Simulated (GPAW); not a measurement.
# As K ELNES/XANES of zinc-blende (GaAs)₁₋ₓ(AlAs)ₓ at x = 0 from DFT

What does the As K edge look like in zinc-blende (GaAs)₁₋ₓ(AlAs)ₓ at x = 0?

Calculated with GPAW 26.7.0; X-ray absorption from dipole matrix elements to empty bands, plane-wave PAW LDA.

### 1. The starting structure

The structure is cubic, space group F-43m (No. 216). Conventional cell: a = 5.653 Å, b = 5.653 Å, c = 5.653 Å, α = 90.00°, β = 90.00°, γ = 90.00°. Nearest to Ga lie 4 As at 2.45 Å. Nearest to As lie 4 Ga at 2.45 Å. 16-atom zinc-blende cell, 0 of 8 Ga sites taken by Al at random, lattice constants typed for the ends and interpolated (Vegard). Farther neighbours are not listed.

As a file:

```xyz
16
Lattice="0.0000 5.6530 5.6530 5.6530 0.0000 5.6530 5.6530 5.6530 0.0000" Properties=species:S:1:pos:R:3 pbc="T T T"
Ga    0.0000    0.0000    0.0000
As    1.4132    1.4132    1.4132
Ga    2.8265    2.8265    0.0000
As    4.2397    4.2397    1.4132
Ga    2.8265    0.0000    2.8265
As    4.2397    1.4132    4.2397
Ga    5.6530    8.4795    8.4795
As    7.0662    4.2397    4.2397
Ga    0.0000    2.8265    2.8265
As    1.4132    4.2397    4.2397
Ga    8.4795    5.6530    8.4795
As    4.2397    7.0662    4.2397
Ga    2.8265    2.8265    5.6530
As    4.2397    4.2397    7.0662
Ga    5.6530    5.6530    5.6530
As    7.0662    7.0662    7.0662
```

### 2. The field without a hole

The ground state comes first: it tells whether the system has a gap, which decides how the excited electron is treated.

File scf.py:

```python
import numpy as np
from ase import Atoms
from ase.parallel import parprint, paropen
from gpaw import GPAW, PW, FermiDirac, Mixer, MixerDif, setup_paths
from gpaw.test import gen
setup_paths.insert(0, '.')
gen('As', name='nch1s', xcname='LDA', corehole=(1, 0, 0), write_xml=True)
from gpaw.mpi import world
world.barrier()

atoms = Atoms('GaAsGaAsGaAsGaAsGaAsGaAsGaAsGaAs',
    cell=[[0, 5.653, 5.653],
     [5.653, 0, 5.653],
     [5.653, 5.653, 0]],
    scaled_positions=[[0, 0, 0],
     [0.125, 0.125, 0.125],
     [0, 0, 0.5],
     [0.125, 0.125, 0.625],
     [0, 0.5, 0],
     [0.125, 0.625, 0.125],
     [1, 0.5, 0.5],
     [0.125, 0.625, 0.625],
     [0.5, 0, 0],
     [0.625, 0.125, 0.125],
     [0.5, 1, 0.5],
     [0.625, 0.125, 0.625],
     [0.5, 0.5, 0],
     [0.625, 0.625, 0.125],
     [0.5, 0.5, 0.5],
     [0.625, 0.625, 0.625]],
    pbc=True)
atoms.calc = calc = GPAW(legacy_gpaw=True, mode=PW(400, force_complex_dtype=True), xc='LDA', setups={1: 'nch1s'},
    kpts={'size': (4, 4, 4), 'gamma': True}, occupations=FermiDirac(0.05),
    charge=0, mixer=Mixer(0.1, 5, 50), maxiter=150,
    convergence={'density': 0.0001, 'eigenstates': 1e-6}, txt='scf.txt')
energy = atoms.get_potential_energy() + calc.get_reference_energy()
ef = calc.get_fermi_level()
out = dict(energy=energy, fermi=ef, forces=atoms.get_forces().tolist())
parprint(f'all-electron energy {energy:.4f} eV, Fermi level {ef:.4f} eV')
ev = np.array([[calc.get_eigenvalues(k, s) for k in range(len(calc.get_ibz_k_points()))] for s in range(calc.get_number_of_spins())])
out['homo'], out['lumo'], out['counts'] = ev[ev < ef].max(), ev[ev > ef].min(), sorted(set((ev < ef).sum((0, 2)).tolist()))
out['filled'] = (ev[:, 0] < ef).sum(1).tolist()
import json
with paropen('out.json', 'w') as f:
    json.dump(out, f)
```

On the command line:

```bash
$ OMP_NUM_THREADS=1 mpirun -n 4 gpaw python scf.py
```

Numbers of over 12 decimals in the logs are rounded to 6 here.

What it wrote:

```text
Input parameters:
  convergence: {density: 0.0001,
                eigenstates: 1e-06}
  kpts: {gamma: True,
         size: (4, 4, 4)}
  maxiter: 150
  mixer: {backend: pulay,
          beta: 0.1,
          method: separate,
          nmaxold: 5,
          weight: 50}
  mode: {ecut: 400.0,
         force_complex_dtype: True,
         name: pw}
  occupations: {fixmagmom: False,
                name: fermi-dirac,
                width: 0.05}
  setups: {1: nch1s}

Initialize ...

[... PAW data sets ...]

Reference energy: -913823.711405  # eV

Spin-paired calculation

[... convergence settings ...]
Symmetries present (total): 6
  [... symmetry matrices ...]

64 k-points: 4 x 4 x 4 Monkhorst-Pack grid + [1/8,1/8,1/8]
13 k-points in the irreducible part of the Brillouin zone
       k-points in crystal coordinates                weights
   0:     0.00000000    0.00000000    0.00000000          1/64
   1:     0.25000000    0.00000000   -0.25000000          6/64
   2:     0.25000000    0.00000000    0.00000000          6/64
   3:     0.25000000    0.25000000   -0.25000000          6/64
   4:     0.25000000    0.25000000    0.00000000          6/64
   5:     0.25000000    0.25000000    0.25000000          2/64
   6:     0.50000000    0.00000000    0.00000000          3/64
   7:     0.50000000    0.25000000   -0.25000000          6/64
   8:     0.50000000    0.25000000    0.00000000         12/64
   9:     0.50000000    0.25000000    0.25000000          6/64
          ...
  12:     0.50000000    0.50000000    0.50000000          1/64

Wave functions: Plane wave expansion
  Cutoff energy: 400.000 eV
  Number of coefficients (min, max): 6486, 6620
  Pulay-stress correction: 0.000000 eV/Ang^3 (de/decut=0.000000)
  Using FFTW library
  Wavefunction extrapolation:
    Improved wavefunction reuse through dual PAW basis

Occupation numbers: Fermi-Dirac:
  width: 0.0500  # eV

Eigensolver
   Davidson(niter=2)

Densities:
  Coarse grid: 40*40*40 grid
  Fine grid: 80*80*80 grid
  Total Charge: 0.000000

Density mixing:
  Method: separate
  Backend: pulay
  Linear mixing parameter: 0.1
  old densities: 5
  Width of damping distribution: 1.1
  Damping of long wavelength oscillations: 50

[... Hamiltonian set-up ...]
Number of atoms: 16
Number of atomic orbitals: 64
Number of bands in calculation: 43
Number of valence electrons: 64
Bands to converge: occupied

... initialized

Initializing position-dependent things.

Density initialized from atomic densities
Creating initial wave functions:
  43 bands from LCAO basis set

                           Ga
                                Ga
                             As

                    As
                         Ga
                      As
                Ga
             As             As
                   As
         Ga
                    As
              Ga
            As
                Ga
       Ga

Atomic positions and initial magnetic moments

Positions:
   0 Ga     0.000000    0.000000    0.000000    ( 0.0000,  0.0000,  0.0000)
   1 As     1.413250    1.413250    1.413250    ( 0.0000,  0.0000,  0.0000)
   2 Ga     2.826500    2.826500    0.000000    ( 0.0000,  0.0000,  0.0000)
   3 As     4.239750    4.239750    1.413250    ( 0.0000,  0.0000,  0.0000)
   4 Ga     2.826500    0.000000    2.826500    ( 0.0000,  0.0000,  0.0000)
   5 As     4.239750    1.413250    4.239750    ( 0.0000,  0.0000,  0.0000)
   6 Ga     5.653000    8.479500    8.479500    ( 0.0000,  0.0000,  0.0000)
[...]
13 As     4.239750    4.239750    7.066250    ( 0.0000,  0.0000,  0.0000)
  14 Ga     5.653000    5.653000    5.653000    ( 0.0000,  0.0000,  0.0000)
  15 As     7.066250    7.066250    7.066250    ( 0.0000,  0.0000,  0.0000)

Unit cell:
           periodic     x           y           z      points  spacing
  1. axis:    yes    0.000000    5.653000    5.653000    40     0.1632
  2. axis:    yes    5.653000    0.000000    5.653000    40     0.1632
  3. axis:    yes    5.653000    5.653000    0.000000    40     0.1632

  Lengths:   7.994549   7.994549   7.994549
  Angles:   60.000000  60.000000  60.000000

Effective grid spacing dv^(1/3) = 0.1781

iter:   1   -77.948505
iter:   2   -77.628027   -2.36  -0.87
iter:   3   -76.977837   -1.66  -0.92
iter:   4   -76.931986   -3.28  -1.43
iter:   5   -76.908568   -2.35  -1.53
iter:   6   -76.871588   -3.26  -1.81
iter:   7   -76.880784   -3.41  -2.29
iter:   8   -76.868380c  -3.76  -2.07
iter:   9   -76.868464c  -4.78  -3.25
iter:  10   -76.868501c  -5.67  -3.39
iter:  11   -76.868479c  -6.83c -3.21
iter:  12   -76.868434c  -6.12c -3.28
iter:  13   -76.868433c  -7.10c -4.08c

Converged after 13 iterations.

Dipole moment: (-27.415159, -27.415159, -27.415159) |e|*Ang

Energy contributions relative to reference atoms: (reference = -913823.711405)

Kinetic:       +211.399890
Potential:     -188.762325
External:        +0.000000
XC:             -99.673031
Entropy (-ST):   -0.000675
Local:           +0.167370
SIC:             +0.000000
--------------------------
Free energy:    -76.868771
Extrapolated:   -76.868433

Showing only first 2 kpts
 Kpt  Band  Eigenvalues  Occupancy
  0    30      4.61455    1.97185
  0    31      4.61455    1.97185
  0    32      4.97992    0.08974
  0    33      5.50874    0.00000

  1    30      3.23748    2.00000
  1    31      4.33664    1.99989
  1    32      6.49103    0.00000
  1    33      6.79639    0.00000

Fermi level: 4.82702

Gap: 0.365 eV
Transition (v -> c):
  (s=0, k=0, n=31, [0.00, 0.00, 0.00]) -> (s=0, k=0, n=32, [0.00, 0.00, 0.00])
No difference between direct/indirect transitions

Forces in eV/Ang:
  0 Ga   -0.00000   -0.00000   -0.00000
  1 As   -0.00003   -0.00003   -0.00003
  2 Ga    0.00006    0.00006    0.00002
  3 As    0.00005    0.00005   -0.00006
  4 Ga    0.00006    0.00002    0.00006
  5 As    0.00005   -0.00006    0.00005
  6 Ga   -0.00000    0.00002    0.00002
[...]
13 As    0.00003    0.00003   -0.00005
 14 Ga    0.00005    0.00005    0.00005
 15 As   -0.00002   -0.00002   -0.00002
Scalar-relativistic atomic LDA calculation for As (Arsenic, Z=33)
Core hole in 1s state (1s occupation: 2.0)
600 radial gridpoints.
|------------------------------------------------|
|------------------------------------------------|
[... the atom generator's iteration count ...]

Energy contributions:
-------------------------
Kinetic:    +2298.810624
XC:           -80.495842
Potential:  -4475.454781
-------------------------
Total:      -2257.139999

state      eigenvalue         ekin         rmax
-----------------------------------------------
1s^2.0 :  -429.649646   549.714764        0.030
2s^2.0 :   -54.524652   106.313752        0.170
2p^6.0 :   -47.885737   103.662753        0.136
3s^2.0 :    -6.960589    24.669262        0.522
3p^6.0 :    -4.903404    22.221985        0.521
3d^10.0:    -1.502997    17.049353        0.475
4s^2.0 :    -0.539904     3.098002        1.606
4p^3.0 :    -0.196323     1.805704        1.971
-----------------------------------------------
(units: Bohr and Hartree)

Generating PAW setup
Kinetic energy of the core from tauc = 2313.918695
Cutoffs:
rc(s)=2.000
rc(p)=2.000
rc(d)=2.000
rc(vbar)=1.800
rc(comp)=2.000
rc(nct)=2.000

Kinetic energy of the core states: 2287.197508
Charge: 0.0
Core electrons: 28.0
Valence electrons: 5.0
Pseudo-core charge: 1.220635
Shape function alpha=2.500
Pseudo-electron charge 6.693983
state    eigenvalue         norm
--------------------------------
4s(2) :    -0.539904     1.201804
*s    :     0.460096
4p(3) :    -0.196323     1.023247
*p    :     0.803677
*d    :     0.000000
--------------------------------

Diagonalizing with gridspacing h=0.050

state   all-electron     PAW
-------------------------------
4s:      -0.539904    -0.540221
4p:      -0.196323    -0.196570
*d:                    0.036990
*f:                    0.071517
-------------------------------
all-electron energy -913900.5798 eV, Fermi level 4.8270 eV
```

The job ended after 26 s (4 MPI ranks of AMD EPYC 7B13 (Zen 3), shared host; peak memory 0.32 GiB; 1.7 min of CPU time).

The mesh shows a gap of 0.37 eV. The excited electron is kept all the same, so that all members of the series, with or without a gap, are treated alike.

### 3. Reference energy of the cell

The photon energy needs a difference of total energies, so the cell and mesh of the coming hole run are first run without a hole.

Changes to scf.py since step 2:

```diff
@@ -20,3 +20,3 @@
      [0.125, 0.625, 0.125],
-     [1, 0.5, 0.5],
+     [0, 0.5, 0.5],
      [0.125, 0.625, 0.625],
@@ -24,3 +24,3 @@
      [0.625, 0.125, 0.125],
-     [0.5, 1, 0.5],
+     [0.5, 0, 0.5],
      [0.625, 0.125, 0.625],
@@ -32,3 +32,3 @@
 atoms.calc = calc = GPAW(legacy_gpaw=True, mode=PW(400, force_complex_dtype=True), xc='LDA', setups={1: 'nch1s'},
-    kpts={'size': (4, 4, 4), 'gamma': True}, occupations=FermiDirac(0.05),
+    kpts={'size': (3, 3, 3), 'gamma': True}, occupations=FermiDirac(0.02),
     charge=0, mixer=Mixer(0.1, 5, 50), maxiter=150,
```

What it wrote:

```text
Input parameters:
  convergence: {density: 0.0001,
                eigenstates: 1e-06}
  kpts: {gamma: True,
         size: (3, 3, 3)}
  maxiter: 150
  mixer: {backend: pulay,
          beta: 0.1,
          method: separate,
          nmaxold: 5,
          weight: 50}
  mode: {ecut: 400.0,
         force_complex_dtype: True,
         name: pw}
  occupations: {fixmagmom: False,
                name: fermi-dirac,
[...]
4s(2) :    -0.539904     1.201804
*s    :     0.460096
4p(3) :    -0.196323     1.023247
*p    :     0.803677
*d    :     0.000000
--------------------------------

Diagonalizing with gridspacing h=0.050

state   all-electron     PAW
-------------------------------
4s:      -0.539904    -0.540221
4p:      -0.196323    -0.196570
*d:                    0.036990
*f:                    0.071517
-------------------------------
all-electron energy -913900.4039 eV, Fermi level 4.8147 eV
[key lines of the parts left out:]
Converged after 13 iterations.
Dipole moment: (-27.365631, -27.365631, -27.365631) |e|*Ang
Free energy:    -76.692459
Fermi level: 4.81468
```

It took 14 s on 4 MPI ranks; peak memory 0.25 GiB; 55 s of CPU time.

Reference energy: -913900.404 eV with the cores included.

(Part 1 of 2 ends here.)

[Banner, clock and machine lines of the logs are left out without a mark of their own.]

[Logs are printed without paths, hosts, clocks, repeated set-up lines and the standing remarks that a program may print on its own settings, such as how far it seeks lower states.]

[Hosts, paths, dates, database ids (printed as entryN), source tags and the programs' standing remarks are cut or masked in the printed files.]

[Lists of maxima count a maximum above −3 eV only where it reaches 4 % of the highest in the window and stands out from its surroundings by 2 % of it (1.5 % where it reaches 55 %); shoulders and weaker maxima are passed over, and of the rest the first, up to two pre-edge ones and the few strongest are named.]
